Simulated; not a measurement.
# PbI2/CaI2: a barrier between doped leads, part 3 of 3

Aim: the conductance of PbI2/CaI2 at 300 K as the leads are doped. The lead is PbI2 1T layers and the layer set into it CaI2 1T layers, on a common net of side 4.49 Å (-2.0 % and +0.0 % against typed lattice constants near PBE's). Layer spacings come from each crystal relaxed along the normal on that net, and the joins take the mean spacing. The first steps treat the bulk crystals alone.

PBE+D3(BJ) DFT, plane waves, PAW files (the session's first sound run).

So far, transmission at the Fermi level (a spin, zone mean): step 6 (conductance between doped leads, carrier density 2e20 …) 0.00430. Also channels of the lower lead: step 6 0.0330.

The structure was built from a prototype and need not be the compound's stable phase.

**7. Conductance between doped leads, carrier density 1e20 electrons a cm³**

Level of this step: PBE DFT, plane waves, PAW files; ballistic transmission by layer matching, the first crystal as both leads.

Another carrier density.

The input, input.yaml:

```yaml
crystal:
  lattice:
    - [4.49, 0.0, 0.0]
    - [-2.245, 3.888454063, 0.0]
    - [0.0, 0.0, 49.2183261277]
  atoms:
    - { symbol: I, position: [0.3333333333, 0.6666666667, 0.0] }
    - { symbol: Pb, position: [0.0, 0.0, 0.0391612072] }
    - { symbol: I, position: [0.6666666667, 0.3333333333, 0.0783224145] }
    - { symbol: I, position: [0.3333333333, 0.6666666667, 0.1434558649] }
    - { symbol: Pb, position: [0.0, 0.0, 0.1826170722] }
    - { symbol: I, position: [0.6666666667, 0.3333333333, 0.2217782794] }
    - { symbol: I, position: [0.3333333333, 0.6666666667, 0.2869117299] }
    - { symbol: Pb, position: [0.0, 0.0, 0.3260729371] }
    - { symbol: I, position: [0.6666666667, 0.3333333333, 0.3652341444] }
    - { symbol: I, position: [0.3333333333, 0.6666666667, 0.4303675948] }
    - { symbol: Pb, position: [0.0, 0.0, 0.4695288021] }
    - { symbol: I, position: [0.6666666667, 0.3333333333, 0.5086900093] }
    - { symbol: I, position: [0.3333333333, 0.6666666667, 0.5738234598] }
    - { symbol: Pb, position: [0.0, 0.0, 0.612984667] }
    - { symbol: I, position: [0.6666666667, 0.3333333333, 0.6521458743] }
    - { symbol: I, position: [0.3333333333, 0.6666666667, 0.7172793247] }
    - { symbol: Pb, position: [0.0, 0.0, 0.756440532] }
    - { symbol: I, position: [0.6666666667, 0.3333333333, 0.7956017392] }
    - { symbol: I, position: [0.3333333333, 0.6666666667, 0.8621515419] }
    - { symbol: Ca, position: [0.0, 0.0, 0.8978008696] }
    - { symbol: I, position: [0.6666666667, 0.3333333333, 0.9334501973] }
total_charge: -0.08593
kpoints:
  mp_grid: { grid: [12, 12, 3] }
scf:
  occupations: { method: fermi_dirac, width: 0.02585 }
  max_iter: 120
hamiltonian:
  xc: pbe
output:
  eigenvalues: true
  transmission: { leads: [[7, 10]], kmesh: [24, 24] }
  write_potential: true
  write_density: true
  volumetric_format: npy
```

On the command line:

```bash
$ dft run input.yaml --threads 8 --pin off --max-ram 16384MiB --backend cpu --events-out ev --progress --plain --runs-dir out
```

Numbers of over 12 decimals in the logs are rounded to 6 here.

The log of the run:

```text
[...]
Crystal: 21 atoms, lattice volume = 859.311 Å³
Basis set: ecut = 420 eV, 16815 PW (Γ)
Bands: 200, of which v1, the nominal top of the filled ones, is band 166 counted from 1 (165 counted from 0)
Symmetry: 12 space group operations
[...]
k-points: 50 of 432
[...]
SCF iter   1: F=—  HF=-178451.909863 eV  |F-HF|=—  |Δ(HF+E_count)|=         —  Δρ=7.58e-4  dr2=1.56e-2  ethr=1.77e-3  ⟨swp⟩=10.0  Hψ=49452  notcnv=0  defer=87
[...]
SCF iter  10: F=-178451.905566 eV  HF=-178451.905566 eV  |F-HF|=3.81e-9  |Δ(HF+E_count)|=   5.06e-8  Δρ=8.05e-7  dr2=8.57e-9  ethr=3.01e-11  ⟨swp⟩=3.0  Hψ=19830  notcnv=0
SCF 1 converged in 10 iterations: F = -178451.905566 eV  dr2 = 8.57e-9
[...]
transmission: 381 of 3782 steps passed
transmission: 769 of 3782 steps passed
[...]
transmission: 3782 of 3782 steps passed
Second SCF, for the conductance: iteration 1, dr2 2.124e-5 eV
Second SCF, for the conductance: iteration 2, dr2 1.123e-5 eV
Second SCF, for the conductance: iteration 3, dr2 4.486e-6 eV
Second SCF, for the conductance: iteration 4, dr2 2.526e-7 eV
Second SCF, for the conductance: iteration 5, dr2 1.414e-8 eV
transmission: 381 of 3782 steps passed
transmission: 769 of 3782 steps passed
[...]
transmission: 3782 of 3782 steps passed
SCF converged after 10 iterations
Free energy (F): -178451.905566 eV
[...]
Internal energy: -178451.902892 eV  (E = F + TS)
E sigma→0 (E₀):  -178451.904229 eV
Entropy (-TS):   -0.002673 eV (-0.127 meV/atom)
Fermi energy:    7.842028 eV
[...]
--- Band table (eV; the first three rows and the last of 50) ---
  k-point 0: bands = [... 162 lower, 4.9222, 5.1957, 5.2845, 5.4038, 7.6400, 7.6822, 7.7273, 7.8132, ... 30 higher]
  k-point 1: bands = [... 162 lower, 5.0126, 5.1458, 5.3107, 5.3980, 7.6444, 7.6710, 7.7398, 7.8036, ... 30 higher]
  k-point 2: bands = [... 162 lower, 5.0797, 5.2035, 5.2766, 5.3349, 7.8773, 7.8914, 7.9420, 7.9859, ... 30 higher]
  k-point 49: bands = [... 162 lower, 4.7358, 4.8800, 5.0163, 5.1116, 8.4614, 8.4614, 8.5793, 8.5793, ... 30 higher]
--- Transmission ---
  basis      : 151 plane waves across, 62 finite elements along
  points     : 61, standing for a mesh of 24 x 24
[...]
filled         : 3.3 meV over the level at which it is neutral
    channels       : 1.215278e-2 a spin
[...]
slowest decay  : 0.0906 /Å at (0.0417, 0.0417)
  junction   : crystal 0 to crystal 0, 19.58 to 61.74 Å
    transmission   : 1.345553e-3 a spin
[...]
resistance     : 8.7543e-1 Ω µm² beyond half of each lead's own
```

It took 12 min on 8 threads of Arm Neoverse V1, shared host; peak memory 15 GiB; 88 min of CPU time.

This step gave:

| Item | Value |
| --- | --- |
| free energy | -178451.9056 eV |
| Fermi energy | 7.842 eV |
| transmission at the Fermi level (a spin, zone mean) | 0.001346 |
| channels of the lower lead | 0.01215 |
| potential step in the lower lead | 8.7 meV |
| ballistic conductance of the lower lead | 7.28e12 S/m² |
| junction conductance | 9.87e11 S/m² |
| error estimates by source, in the log's order | 3.1, 0, 82.1, 43.4, 1.8 % |
| resistance-area product beyond the leads | 0.8754 Ω um² |

One spin. The transmission, zone mean by energy, zero at the Fermi level of the second SCF:

```tsv
energy (eV)	transmission, zone mean
-0.259	0
-0.233	0
-0.207	0
-0.181	0
-0.155	4.4e-4
-0.129	3.2e-4
-0.103	0.00449
-0.078	0.00231
-0.052	0.00178
-0.026	0.00154
0.000	0.00135
0.026	0.00410
0.052	0.00218
0.078	0.00319
0.103	0.00241
0.129	0.00198
0.155	0.00157
0.181	0.00115
0.207	0.00344
0.233	0.00290
0.259	0.00338
```

One spin. The open channels, zone mean by energy, zero at the Fermi level of the second SCF:

```tsv
energy (eV)	open channels, zone mean
-0.259	0
-0.233	0
-0.207	0
-0.181	0
-0.155	0.00174
-0.129	0.00174
-0.103	0.0122
-0.078	0.0122
-0.052	0.0122
-0.026	0.0122
0.000	0.0122
0.026	0.0226
0.052	0.0226
0.078	0.0330
0.103	0.0330
0.129	0.0330
0.155	0.0312
0.181	0.0208
0.207	0.0729
0.233	0.0938
0.259	0.135
```

Transmission over k1 and k2. At 0.0000 eV from the Fermi level.

Ten even steps from '0' (0.000) to '9' (0.116):
```
000000000000000000000000
000000000000000000000000
000000000000000000000000
000000000000000000000000
000000000000000000000000
000000000000000000000000
000000000000000000000000
000000000000000000000000
000000000000000000000000
000000000000000000000000
000000000009900000000000
000000000009690000000000
000000000000990000000000
000000000000000000000000
000000000000000000000000
000000000000000000000000
000000000000000000000000
000000000000000000000000
000000000000000000000000
000000000000000000000000
000000000000000000000000
000000000000000000000000
000000000000000000000000
000000000000000000000000
```
Columns: k1 (b1) from -0.5 to 0.458; rows upwards: k2 (b2) from -0.5 to 0.458.

Open channels of the lower lead over k1 and k2. At 0.0000 eV from the Fermi level.

Ten even steps from '_' (0.00) to '@' (1.00):
```
________________________________________________
________________________________________________
________________________________________________
________________________________________________
________________________________________________
________________________________________________
________________________________________________
________________________________________________
________________________________________________
________________________________________________
______________________@@@@______________________
______________________@@@@@@____________________
________________________@@@@____________________
________________________________________________
________________________________________________
________________________________________________
________________________________________________
________________________________________________
________________________________________________
________________________________________________
________________________________________________
________________________________________________
________________________________________________
________________________________________________
```
Columns: k1 (b1) from -0.5 to 0.458; rows upwards: k2 (b2) from -0.5 to 0.458.

G = 9.9e11 S/m² (1/G = 1.01 Ω µm²), 0.72 times the step before of this kind, a change inside the error estimates. The largest error estimate is 82 %, from the mesh across the current. In the worse lead the potential repeats within 8.7 meV, which the program lets pass, though it still puts 43 % of error on the junction's conductance through them.

**8. Conductance between doped leads, carrier density 1e21 electrons a cm³**

Another carrier density.

input.yaml: that of step 7 with these lines changed.

```diff
@@ -27,3 +27,3 @@
     - { symbol: I, position: [0.6666666667, 0.3333333333, 0.9334501973] }
-total_charge: -0.08593
+total_charge: -0.85931
 kpoints:
```

The log of the run:

```text
[...]
Crystal: 21 atoms, lattice volume = 859.311 Å³
Basis set: ecut = 420 eV, 16815 PW (Γ)
Bands: 200, of which v1, the nominal top of the filled ones, is band 166 counted from 1 (165 counted from 0)
Symmetry: 12 space group operations
[...]
k-points: 50 of 432
[...]
--- Transmission ---
  basis      : 151 plane waves across, 62 finite elements along
  points     : 61, standing for a mesh of 24 x 24
[...]
filled         : 2.6 meV under the level at which it is neutral
    channels       : 1.458333e-1 a spin
[...]
slowest decay  : 0.0453 /Å at (0.1667, 0.0417)
  junction   : crystal 0 to crystal 0, 19.58 to 61.74 Å
    transmission   : 1.709073e-2 a spin
[...]
resistance     : 8.8026e-2 Ω µm² beyond half of each lead's own
[key lines of the parts left out:]
SCF converged after 11 iterations
Free energy (F): -178445.701842 eV
Fermi energy:    8.116444 eV
```

It took 15 min on 8 threads; peak memory 15 GiB.

G = 9.7e12 S/m² (1/G = 0.103 Ω µm²), 9.8 times the step before of this kind. The largest error estimate is 31 %, from the mesh across the current. In the worse lead the potential repeats within 3.4 meV, which the program lets pass, though it still puts 18 % of error on the junction's conductance through them.

**9. The runs side by side**

This step: Conductance of a barrier between doped leads against the carrier density.

No new run: the results side by side.

Ladder, by row:

```tsv
level	run	conductance_crystal_0	G (S/m²)	resistance beyond half of each lead's own (Ω µm²)	lead_level	core seconds
2e20	converged	1.24e13	1.38e12	0.6438	0	9147
1e20	converged	7.28e12	9.87e11	0.8754	0	5258
1e21	converged	6.60e13	9.69e12	0.08803	0	6535
```

**10. Results**

```json
{
 "conductance, 2e20 electrons a cm³": "1.4e12 S/m²",
 "conductance, 1e20 electrons a cm³": "9.9e11 S/m²",
 "conductance, 1e21 electrons a cm³": "9.7e12 S/m²"
}
```

**Reading.** From 1e20 electrons a cm³ to 1e21 electrons a cm³ the conductance goes from 9.9e11 S/m² to 9.7e12 S/m², as the density to the power ln(9.82) / ln(10) = 0.99. The lead's own ballistic conductance grows with the power 0.96, on the same typed meshes. Against the lead's own ballistic conductance the layer passes 14 % at the lowest density and 15 % at the highest. The program's largest error estimate on these conductances is 82 %, from the mesh across the current, in the run that gave 9.9e11 S/m². The densities are means over the cell: the compensating background is uniform, while the carriers settle where the band edge favours them, so the layer is left charged and its barrier shifts with the density. The mesh is typed, not refined.

[Logs are printed without paths, hosts, clocks, repeated set-up lines and the standing remarks that a program may print on its own settings, such as how far it seeks lower states.]

[Hosts, paths, dates, database ids (printed as entryN), source tags and the programs' standing remarks are cut or masked in the printed files.]
